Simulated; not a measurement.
Computed results, one entry a study.

```
2H-WSSe bilayer (AA) in a perpendicular field
1.0
     3.21860    0.00000    0.00000
    -1.60930    2.78739    0.00000
     0.00000    0.00000   28.09739
Se W S
2 2 2
Direct
  0.33333 0.66667 0.32031
  0.33333 0.66667 0.56359
  0.00000 0.00000 0.38150
  0.00000 0.00000 0.62475
  0.33333 0.66667 0.43635
  0.33333 0.66667 0.67969
# method: plane-wave DFT, PBE-D3(BJ), built-in PAW (set soft_1); PAW set soft_1 (and 4 further levels or steps)
# program: unnamed code
# settings of one run: cutoff 420 eV, 18×18×1 k-mesh, smearing width 0.02585 eV, 2 layers, stack 2H-WSSe bilayer (AA), PAW set soft 1
# cost: 11 runs, 13 min in all on 4 threads of Intel Xeon Platinum 8259CL at 2.50GHz (Skylake/Cascade Lake), shared host (the runs of this entry)
# notes: The program’s warnings: xc potential rough in thin density. Semilocal functionals give gaps that are too small, and excitons are not included. The field series itself is without spin-orbit coupling.
# gap without field: 1.09 eV
# ionisation energy, upper face: 5.77 eV
# electron affinity, upper face: 4.67 eV
# step between the vacuum levels: 1.42 eV
# equivalent conductor thickness, atoms held: 10.8 Å
# largest split over 2k that stays linear in k at 0.3 V/Å: 0.559 eV Å
```

[Logs are printed without paths, hosts, clocks, repeated set-up lines and the standing remarks that a program may print on its own settings, such as how far it seeks lower states.]

[Hosts, paths, dates, database ids (printed as entryN), source tags and the programs' standing remarks are cut or masked in the printed files.]

[Maps of the electrostatic potential energy from the program leave out the sawtooth potential of an applied field or a dipole correction, so their vacuum need not be flat; planar profiles and work functions include it.]
